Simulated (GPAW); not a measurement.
# Core-hole calculation of the Ga K edge in zinc-blende (GaAs)₁₋ₓ(GaP)ₓ at x = 0.5

Aim: the Ga K edge in zinc-blende (GaAs)₁₋ₓ(GaP)ₓ at x = 0.5, one member of a composition series.

Main program and level: GPAW 26.7.0; X-ray absorption from dipole matrix elements to empty bands, plane-wave PAW LDA.

This is a report of a sequence of runs, with most program output left out.

## 1. The starting structure

The cell holds 16 atoms: 8 Ga, 4 As and 4 P. Its edges and angles: a = 7.852 Å, b = 7.852 Å, c = 7.852 Å, α = 60.0°, β = 60.0°, γ = 60.0°. 16-atom zinc-blende cell, 4 of 8 As sites taken by P at random, lattice constants typed for the ends and interpolated (Vegard).

## 2. Relaxation

Bond lengths around the absorber set the edge shape, so the atoms are relaxed before any spectrum.

Input file relax.py:

```python
import numpy as np
from ase import Atoms
from ase.parallel import parprint, paropen
from gpaw import GPAW, PW, FermiDirac, Mixer, MixerDif, setup_paths
from ase.optimize import BFGS

atoms = Atoms('GaAsGaPGaAsGaPGaAsGaPGaAsGaP',
    cell=[[0, 5.552, 5.552],
     [5.552, 0, 5.552],
     [5.552, 5.552, 0]],
    scaled_positions=[[0.000932, 0.997887, 0.002008],
     [0.125881, 0.125214, 0.124152],
     [0.000951, 0.000006, 0.500293],
     [0.126275, 0.119141, 0.621888],
     [0.999931, 0.500756, 0.001604],
     [0.124477, 0.626374, 0.124471],
     [0.999372, 0.499249, 0.501693],
     [0.124351, 0.626263, 0.625952],
     [0.504357, 0.998832, 0.002357],
     [0.627574, 0.123127, 0.12433],
     [0.500314, 0.00052, 0.5017],
     [0.626041, 0.125623, 0.626869],
     [0.501585, 0.499467, 0.002092],
     [0.625586, 0.624704, 0.122995],
     [0.499763, 0.499369, 0.501671],
     [0.626078, 0.624269, 0.619345]],
    pbc=True)
atoms.calc = GPAW(legacy_gpaw=True, mode=PW(400, force_complex_dtype=True), xc='LDA', setups={},
    kpts={'size': (3, 3, 3), 'gamma': True}, occupations=FermiDirac(0.08),
    charge=0, mixer=Mixer(0.1, 5, 50), maxiter=150,
    convergence={'density': 0.0001, 'eigenstates': 1e-6}, txt='relax.txt')
steps = []
opt = BFGS(atoms, logfile='-')
opt.attach(lambda: steps.append([atoms.get_potential_energy(), float(np.linalg.norm(atoms.get_forces(), axis=1).max())]))
done = opt.run(fmax=0.05, steps=30)
out = dict(done=bool(done), steps=steps, frac=atoms.get_scaled_positions().tolist())
import json
with paropen('out.json', 'w') as f:
    json.dump(out, f)
```

Started as:

```bash
$ OMP_NUM_THREADS=1 mpirun -n 4 gpaw python relax.py
```

Run time: 1.7 min. Hardware: 4 MPI ranks of Arm Neoverse V2, shared host; peak memory 0.31 GiB.

In 4 steps the energy fell by 173 meV (energies extrapolated to zero smearing) and the largest force to 0.046 eV/Å. Atom 13 (Ga; the text counts from 1, the script from 0) is among those that moved most, by 0.06 Å.

## 3. Ground state of the crystal

A plain self-consistent run shows whether there is a gap, which decides the set-up of the core-hole run.

Input file scf.py:

```python
import numpy as np
from ase import Atoms
from ase.parallel import parprint, paropen
from gpaw import GPAW, PW, FermiDirac, Mixer, MixerDif, setup_paths
from gpaw.test import gen
setup_paths.insert(0, '.')
gen('Ga', name='nch1s', xcname='LDA', corehole=(1, 0, 0), write_xml=True)
from gpaw.mpi import world
world.barrier()

atoms = Atoms('GaAsGaPGaAsGaPGaAsGaPGaAsGaP',
    cell=[[0, 5.552, 5.552],
     [5.552, 0, 5.552],
     [5.552, 5.552, 0]],
    scaled_positions=[[0.0040957, 0.0014875, 0.9929941],
     [0.1266606, 0.124875, 0.1242914],
     [0.9981615, 0.9973114, 0.505256],
     [0.1260998, 0.1232919, 0.6245622],
     [0.0027003, 0.5022111, 0.9943022],
     [0.1260185, 0.6241328, 0.1261623],
     [0.9984944, 0.4958948, 0.5075506],
     [0.124575, 0.6245233, 0.6256216],
     [0.5040008, 0.0015001, 0.9949765],
     [0.6267518, 0.1246796, 0.1261853],
     [0.4989075, 0.9975514, 0.5074773],
     [0.6254666, 0.1247807, 0.6262212],
     [0.5032689, 0.5019485, 0.9923261],
     [0.6253878, 0.6242791, 0.1253573],
     [0.49725, 0.497622, 0.5064053],
     [0.6255877, 0.6246963, 0.6239827]],
    pbc=True)
atoms.calc = calc = GPAW(legacy_gpaw=True, mode=PW(400, force_complex_dtype=True), xc='LDA', setups={0: 'nch1s'},
    kpts={'size': (3, 3, 3), 'gamma': True}, occupations=FermiDirac(0.05),
    charge=0, mixer=Mixer(0.1, 5, 50), maxiter=150,
    convergence={'density': 0.0001, 'eigenstates': 1e-6}, txt='scf.txt')
energy = atoms.get_potential_energy() + calc.get_reference_energy()
ef = calc.get_fermi_level()
out = dict(energy=energy, fermi=ef, forces=atoms.get_forces().tolist())
parprint(f'all-electron energy {energy:.4f} eV, Fermi level {ef:.4f} eV')
ev = np.array([[calc.get_eigenvalues(k, s) for k in range(len(calc.get_ibz_k_points()))] for s in range(calc.get_number_of_spins())])
out['homo'], out['lumo'], out['counts'] = ev[ev < ef].max(), ev[ev > ef].min(), sorted(set((ev < ef).sum((0, 2)).tolist()))
out['filled'] = (ev[:, 0] < ef).sum(1).tolist()
import json
with paropen('out.json', 'w') as f:
    json.dump(out, f)
```

Started as:

```bash
$ OMP_NUM_THREADS=1 mpirun -n 4 gpaw python scf.py
```

Wall time 33 s (4 MPI ranks); peak memory 0.32 GiB.

The mesh shows a gap of 0.90 eV. The excited electron is kept all the same, so that all members of the series, with or without a gap, are treated alike.

## 4. Cell without a hole, the energy reference

The photon energy needs a difference of total energies, so the cell and mesh of the coming hole run are first run without a hole.

Edit scf.py of step 3 so:

```diff
@@ -32,3 +32,3 @@
 atoms.calc = calc = GPAW(legacy_gpaw=True, mode=PW(400, force_complex_dtype=True), xc='LDA', setups={0: 'nch1s'},
-    kpts={'size': (3, 3, 3), 'gamma': True}, occupations=FermiDirac(0.05),
+    kpts={'size': (3, 3, 3), 'gamma': True}, occupations=FermiDirac(0.02),
     charge=0, mixer=Mixer(0.1, 5, 50), maxiter=150,
```

Elapsed: 34 s, on 4 MPI ranks; peak memory 0.32 GiB.

Reference energy: -705314.099 eV with the cores included.

## 5. Spectrum with XCH, Ga atom 1

The holes are 7.9 Å apart. In GPAW the data set carries the hole's charge, so charge=0 means a charged cell and charge=-1 a neutral one. The excited electron is kept in the cell, where it fills the lowest empty states and screens the hole. After the field has converged, empty bands are computed with the density fixed and the dipole matrix elements are summed.

The absorber has 1 P at 2.36 Å and 3 As at 2.42 Å (tetrahedral).

Input file xas.py:

```python
import numpy as np
from ase import Atoms
from ase.parallel import parprint, paropen
from gpaw import GPAW, PW, FermiDirac, Mixer, MixerDif, setup_paths
from gpaw.test import gen
setup_paths.insert(0, '.')
gen('Ga', name='fch1s', xcname='LDA', corehole=(1, 0, 1), write_xml=True)
from gpaw.mpi import world
world.barrier()

atoms = Atoms('GaAsGaPGaAsGaPGaAsGaPGaAsGaP',
    cell=[[0, 5.552, 5.552],
     [5.552, 0, 5.552],
     [5.552, 5.552, 0]],
    scaled_positions=[[0.0040957, 0.0014875, 0.9929941],
     [0.1266606, 0.124875, 0.1242914],
     [0.9981615, 0.9973114, 0.505256],
     [0.1260998, 0.1232919, 0.6245622],
     [0.0027003, 0.5022111, 0.9943022],
     [0.1260185, 0.6241328, 0.1261623],
     [0.9984944, 0.4958948, 0.5075506],
     [0.124575, 0.6245233, 0.6256216],
     [0.5040008, 0.0015001, 0.9949765],
     [0.6267518, 0.1246796, 0.1261853],
     [0.4989075, 0.9975514, 0.5074773],
     [0.6254666, 0.1247807, 0.6262212],
     [0.5032689, 0.5019485, 0.9923261],
     [0.6253878, 0.6242791, 0.1253573],
     [0.49725, 0.497622, 0.5064053],
     [0.6255877, 0.6246963, 0.6239827]],
    pbc=True)
atoms.calc = calc = GPAW(legacy_gpaw=True, mode=PW(400, force_complex_dtype=True), xc='LDA', setups={0: 'fch1s'},
    kpts={'size': (3, 3, 3), 'gamma': True}, occupations=FermiDirac(0.04),
    charge=-1, mixer=Mixer(0.1, 5, 50), maxiter=150,
    convergence={'density': 0.0001, 'eigenstates': 1e-6}, txt='scf.txt')
energy = atoms.get_potential_energy() + calc.get_reference_energy()
ef = calc.get_fermi_level()
out = dict(energy=energy, fermi=ef, forces=atoms.get_forces().tolist())
parprint(f'all-electron energy {energy:.4f} eV, Fermi level {ef:.4f} eV')
ev = np.array([[calc.get_eigenvalues(k, s) for k in range(len(calc.get_ibz_k_points()))] for s in range(calc.get_number_of_spins())])
out['homo'], out['lumo'], out['counts'] = ev[ev < ef].max(), ev[ev > ef].min(), sorted(set((ev < ef).sum((0, 2)).tolist()))
out['filled'] = (ev[:, 0] < ef).sum(1).tolist()

from ase.units import Ha
from gpaw.xas import dipole_matrix_elements
nb = int(calc.get_number_of_electrons() / 2) + 175
top, nb = nb, nb + 8 + nb // 12
nscf = calc.fixed_density(kpts={'size': (4, 4, 4), 'gamma': True}, nbands=nb,
    convergence={'bands': top, 'eigenstates': 5e-3}, maxiter=60, txt='nscf.txt')
cell = atoms.cell.array
ops = [cell.T @ U.T @ np.linalg.inv(cell.T) for U in nscf.wfs.kd.symmetry.op_scc]
filled = [32]  # bands filled in the ground state, by spin
E = np.arange(-6, 30, 0.1)
fwhm = np.interp(E, [4, 25], [1.82, 3.5])
Y, X, zero, highest = 0, 0, 1e9, 1e9
for spin in range(nscf.get_number_of_spins()):
    wfs = nscf.wfs
    mine = wfs.bd.get_slice()  # this rank's bands
    A = dipole_matrix_elements(wfs.setups[0])
    eps = np.zeros((wfs.kd.nibzkpts, nb))
    d = np.zeros((3, A.shape[1], wfs.kd.nibzkpts, nb), complex)
    for kpt in wfs.kpt_u:
        if kpt.s == spin and 0 in kpt.P_ani:
            eps[kpt.k, mine] = kpt.eps_n * Ha
            d[:, :, kpt.k, mine] = (kpt.weight * wfs.nspins / 2) ** 0.5 * np.inner(A, kpt.P_ani[0])
    world.sum(eps)
    world.sum(d)
    T = np.einsum('amkn,bmkn->abkn', d, d.conj()).real
    T = sum(np.einsum('ai,ijkn,bj->abkn', R, T, R) for R in ops) / len(ops)
    empty = np.ones_like(eps, bool) & (np.arange(nb) >= filled[spin])
    zero, highest = min(zero, eps[empty].min()), min(highest, eps[:, top - 1].min())
    lines = [(eps, T, empty)] if spin == 0 else lines + [(eps, T, empty)]
for eps, T, empty in lines:
    f = np.einsum('aakn->akn', T).reshape(3, -1)
    x = eps.ravel() - zero
    w = np.interp(x, E, fwhm) / 2.35482
    g = np.exp(-0.5 * ((E[:, None] - x) / w) ** 2) / (w * (2 * np.pi) ** 0.5)
    Y = Y + (f * empty.ravel()) @ g.T
    X = X + (f * ~empty.ravel()) @ g.T
out.update(E=E.round(2).tolist(), xas=Y.tolist(), xes=X.tolist(), zero=zero, valid=highest - zero, nk=len(eps), nb=nb)
for i in range(0, len(E), 10):
    parprint(f'{E[i]:7.2f}', *(f'{v:10.3e}' for v in Y[:, i]))
import json
with paropen('out.json', 'w') as f:
    json.dump(out, f)
```

Started as:

```bash
$ OMP_NUM_THREADS=1 mpirun -n 4 gpaw python xas.py
```

Wall time 5 min (4 MPI ranks); peak memory 0.69 GiB.

The Ga K spectrum, Ga atom 1, excited-electron core hole (neutral cell) (energy from the bottom of the conduction band, which holds the excited electron; intensity scaled to a mean of 1 over the first 20 eV):

```
E (eV)  intensity
  -2.0       0.00
  -1.5       0.00
  -1.0       0.01
  -0.5       0.04
   0.0       0.11
   0.5       0.26
   1.0       0.48
   1.5       0.73
   2.0       0.95
   2.5       1.16
   3.0       1.38
   3.5       1.62
   4.0       1.78
   4.5       1.75
   5.0       1.56
   5.5       1.33
   6.0       1.14
   6.5       1.03
   7.0       1.00
   7.5       1.00
   8.0       0.99
   8.5       0.94
   9.0       0.90
   9.5       0.90
  10.0       0.94
  10.5       1.01
  11.0       1.10
  11.5       1.18
  12.0       1.22
  12.5       1.21
  13.0       1.17
  13.5       1.09
  14.0       1.01
  14.5       0.92
  15.0       0.84
  15.5       0.77
  16.0       0.72
  16.5       0.71
  17.0       0.71
  17.5       0.73
  18.0       0.76
  18.5       0.77
  19.0       0.78
  19.5       0.78
  20.0       0.77
  20.5       0.77
  21.0       0.76
  21.5       0.75
  22.0       0.75
  22.5       0.74
  23.0       0.73
  23.5       0.72
  24.0       0.72
  24.5       0.71
  25.0       0.71
  25.5       0.72
  26.0       0.74
  26.5       0.76
```

Main maxima below 26 eV (height): 4.2 eV (1.79), 12.2 eV (1.22) and 19.2 eV (0.78). A K edge sees empty p states on the absorber.

The energy difference (zero at 10381 eV) isn't read as a photon energy: for so heavy an absorber the terms left out (the hole's spin, the functional's error) amount to tens of eV or more.

## 6. Results

| Quantity | Value |
| --- | --- |
| absorber and edge | Ga K, atom 1 of the ground-state input (counted from 1) |
| surroundings | 1 P at 2.36 Å and 3 As at 2.42 Å (tetrahedral) |
| highest intensity below 24 eV | 4.2 eV above the zero, height 1.79 |

In words: The Ga K edge of atom 1, with 1 P at 2.36 Å and 3 As at 2.42 Å (tetrahedral), has its highest intensity of the first 24 eV at 4.2 eV above the zero, 1.8 times the mean level of the first 20 eV (Gaussian full width 1.82 eV up to 4 eV, rising linearly to 3.5 eV at 25 eV). The script folds with a Gaussian, whereas the core hole's own line is a Lorentzian, so the onset is too steep and the first peak too high. Lifetime broadening is put in by hand, and intensities beyond about 20 eV depend on it and on the partial waves; weight that the partial waves miss at high energy is lost.

[Logs are printed without paths, hosts, clocks, repeated set-up lines and the standing remarks that a program may print on its own settings, such as how far it seeks lower states.]

[Hosts, paths, dates, database ids (printed as entryN), source tags and the programs' standing remarks are cut or masked in the printed files.]

[Lists of maxima count a maximum above −3 eV only where it reaches 4 % of the highest in the window and stands out from its surroundings by 2 % of it (1.5 % where it reaches 55 %); shoulders and weaker maxima are passed over, and of the rest the first, up to two pre-edge ones and the few strongest are named.]
